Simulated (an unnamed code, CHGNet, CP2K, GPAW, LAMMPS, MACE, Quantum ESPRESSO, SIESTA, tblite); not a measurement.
# Glassy 63SiO2-14B2O3-11Na2O-11CaO (mol %) (111 atoms) in SIESTA, part 2 of 2

How do the settings of SIESTA change the result for glassy 63SiO2-14B2O3-11Na2O-11CaO (mol %) (111 atoms)? A plane-wave run serves as the yardstick.

Program: SIESTA 5.4.2; the method stands at each step. Banners, paths, timers and routine set-up lines are dropped from the logs unmarked, and long logs keep their key lines alone; longer cuts are marked. The potentials were converted by us to PSML.

So far. Step 2 (PBE, DZP, shift 0.01 Ry, mesh 500 Ry): Forces lie 18 % from the reference's. Step 3 (PBE, SZ, shift 0.01 Ry, mesh 500 Ry): Against the first run (18 %), the force difference from the reference is 83 %, with 456 basis functions against 1395: the smaller basis costs accuracy.

### 4. VdW-DF2, PBE potentials, DZP, shift 0.01 Ry, mesh 500 Ry

Method: Kohn-Sham DFT, vdW-DF2, PseudoDojo 0.4.1 norm-conserving pseudopotentials (converted to PSML), numerical atomic orbitals (DZP), diagonalisation.

Input file input.fdf:

```
SystemLabel cell
NumberOfAtoms 111
NumberOfSpecies 5
%block ChemicalSpeciesLabel
  1 14 Si
  2 5 B
  3 11 Na
  4 20 Ca
  5 8 O
%endblock ChemicalSpeciesLabel
LatticeConstant 1.0 Ang
%block LatticeVectors
  11.24538 0.00000 0.00000
  0.00000 11.24538 0.00000
  0.00000 0.00000 11.24538
%endblock LatticeVectors
PAO.BasisSize DZP
PAO.EnergyShift 0.01 Ry
XC.Functional VDW
XC.Authors LMKLL
MeshCutoff 500 Ry
%block kgrid_Monkhorst_Pack
  1 0 0 0.0
  0 1 0 0.0
  0 0 1 0.0
%endblock kgrid_Monkhorst_Pack
SolutionMethod diagon
OccupationFunction FD
ElectronicTemperature 580 K
SCF.Mixer.Method Pulay
SCF.Mixer.Weight 0.15
SCF.Mixer.History 8
SCF.Mix Hamiltonian
MaxSCFIterations 300
SCF.DM.Tolerance 1e-04
SCF.H.Tolerance 1.0e-3 eV
WriteForces T
Write.HirshfeldPop T
Write.VoronoiPop T
Write.DM F
Write.H F
XML.Write F
AtomicCoordinatesFormat Fractional
%block AtomicCoordinatesAndAtomicSpecies
[... 111 atom lines left out: the same atoms as in the first run ...]
%endblock AtomicCoordinatesAndAtomicSpecies
```

Started as:

```sh
> OMP_NUM_THREADS=1 mpirun -np 4 siesta < input.fdf > output.txt
```

What it wrote:

```text
Version         : 5.4.2
reinit: System Name:
reinit: System Label: cell
initatom: Reading input for the pseudopotentials and atomic orbitals ----------
Species number:   1 Atomic number:   14 Label: Si
Species number:   2 Atomic number:    5 Label: B
Species number:   3 Atomic number:   11 Label: Na
Species number:   4 Atomic number:   20 Label: Ca
Species number:   5 Atomic number:    8 Label: O
Ground state valence configuration (from tables):   3s02  3p02  3d00  4f00
Ground state valence configuration (from tables):   2s02  2p01  3d00  4f00
[... lines left out ...]
SCF Convergence by DM+H criterion
[... lines left out ...]
SCF cycle converged after 13 iterations
[... lines left out ...]
   Max    6.714255
[... lines left out ...]
   Max    6.714255    constrained
Stress tensor Voigt[x,y,z,yz,xz,xy] (kbar):      -28.35      -48.09      -45.65        0.53      -10.02       10.05
[... lines left out ...]
siesta: FreeEng =    -48134.685271
[... lines left out ...]
siesta:         Fermi =      -4.271864
[... lines left out ...]
siesta:          40.69757088         31.67126535  kBar
[... lines left out ...]
    (Free)Eharris+ p_basis*V_orbitals  =      -48083.982850 eV
Hirshfeld Atomic Populations:
Atom #   charge [q] valence [e]  Species
     1     0.406769    3.593231  Si
     2     0.519982    3.480018  Si
     3     0.465804    3.534196  Si
[...]
23     0.199297    2.800703  B
    24     0.221453    2.778547  B
    25     0.204480    2.795520  B
[...]
33     0.316499    8.683501  Na
    34     0.354872    8.645128  Na
    35     0.223582    8.776418  Na
[...]
41     0.467744    9.532256  Ca
    42     0.487336    9.512664  Ca
    43     0.439048    9.560952  Ca
[...]
45    -0.194270    6.194270  O
    46    -0.241516    6.241516  O
    47    -0.392138    6.392138  O
[...]
--------------------
 Total    -0.000013
Voronoi Atomic Populations:
Atom #   charge [q] valence [e]  Species
[...]
21     0.553613    3.446387  Si
    22     0.537745    3.462255  Si
[...]
31     0.291044    2.708956  B
    32     0.285958    2.714042  B
[...]
39     0.325523    8.674477  Na
    40     0.344840    8.655160  Na
[...]
43     0.390165    9.609835  Ca
    44     0.386172    9.613828  Ca
[...]
110    -0.265473    6.265473  O
   111    -0.263358    6.263358  O
--------------------
 Total    -0.000014
```

Compared with the plane-wave run:

```yaml
r_m_s_force_component: 1.238 eV/Å
r_m_s_difference_of_force_components: 272.7 meV/Å
longest_difference_of_force_vectors: 1143 meV/Å
force_difference_over_r_m_s_force: 23.85 %
slope_of_forces_against_the_reference_s: 1.058
correlation_of_force_components: 0.9769
spacing_of_highest_filled_and_lowest_empty_level: 1.633 eV
gap_difference: -0.5579 eV
pressure: 4.07 GPa
pressure_difference: 5.527 GPa
```

Against the first run (18 %), the force difference from the reference is 24 %; the model has changed, so this is no error of the program alone.

### 5. All runs compared

Differences are against the plane-wave reference, forces as r.m.s. over components; share is that over the reference's r.m.s. force, slope the least-squares factor from reference forces to these. Total energies of different programs have different zeros and aren't compared.

| run | Δ force, r.m.s. (meV/Å) | share (%) | slope | Δ pressure (GPa) | Δ gap (eV) | cores |
| --- | --- | --- | --- | --- | --- | --- |
| reference | - | - | - | - | - | 8 |
| SIESTA PBE, DZP, shift 0.01 Ry, mesh 500 Ry | 204 | 17.9 | 1.065 | 2.25 | -0.306 | 4 |
| SIESTA PBE, SZ, shift 0.01 Ry, mesh 500 Ry (coarse) | 951 | 83.2 | 1.165 | 17.8 | -1.18 | 1 |
| SIESTA vdW-DF2, PBE potentials, DZP, shift 0.01 Ry, mesh 500 Ry | 273 | 23.9 | 1.058 | 5.53 | -0.558 | 4 |

Rows marked coarse were listed beforehand as settings not expected to be converged; some can still land near the reference.

Mean charges by element (e), by run and scheme:

```
                                                            run     scheme     Si      B     Na     Ca      O
                                                      reference     Löwdin  +1.71  +0.59  +0.82  +1.78  -0.75
                    SIESTA PBE, DZP, shift 0.01 Ry, mesh 500 Ry  Hirshfeld  +0.41  +0.19  +0.29  +0.42  -0.22
SIESTA vdW-DF2, PBE potentials, DZP, shift 0.01 Ry, mesh 500 Ry  Hirshfeld  +0.46  +0.22  +0.31  +0.45  -0.25
```

The reference's Löwdin charges lack the electrons that the projection spills, 0.065 e an atom on average.

### 6. Summary of results

| Item | Value |
| --- | --- |
| nearest in forces | SIESTA PBE, DZP, shift 0.01 Ry, mesh 500 Ry, 18 % |

**Reading.** The PBE run in local orbitals, coarse settings apart, differs by 18 % (SIESTA PBE, DZP, shift 0.01 Ry, mesh 500 Ry); basis, grid and potentials can all enter. Rows with another functional or a dispersion term differ by 24 % (SIESTA vdW-DF2, PBE potentials, DZP, shift 0.01 Ry, mesh 500 Ry), which mixes the change of model with differences of basis and potentials, some of them made for another functional. Runs with settings chosen to be coarse differ by 83 % (SIESTA PBE, SZ, shift 0.01 Ry, mesh 500 Ry), their programs' other errors included. At the same functional, gaps differ from the reference's 2.19 eV by between -1.18 and -0.31 eV. In pressure, SIESTA PBE, SZ, shift 0.01 Ry, mesh 500 Ry misses by +17.8 GPa, at the same functional. Charges hang on scheme and program or settings: among these rows the mean for Ca runs from +0.42 to +1.78 e. The quench rate of 30 K/ps is many orders above laboratory rates, so the cell is likely richer in defects and strain than a real sample. The network of bonds at the start is that of the classical potential that made the cell, and needn't be the one that DFT or experiment would give. The electronic-structure runs sample only Γ, in a cell whose shortest periodic width is 11 Å.

[Also dropped from logs without a mark: logging warnings of Python, and SIESTA's first energy breakdown and zero terms.]

[Logs are printed without paths, hosts, clocks, repeated set-up lines and the standing remarks that a program may print on its own settings, such as how far it seeks lower states.]

[Hosts, paths, dates, database ids (printed as entryN), source tags and the programs' standing remarks are cut or masked in the printed files.]

[This study's Quantum ESPRESSO runs used version 7.5.]
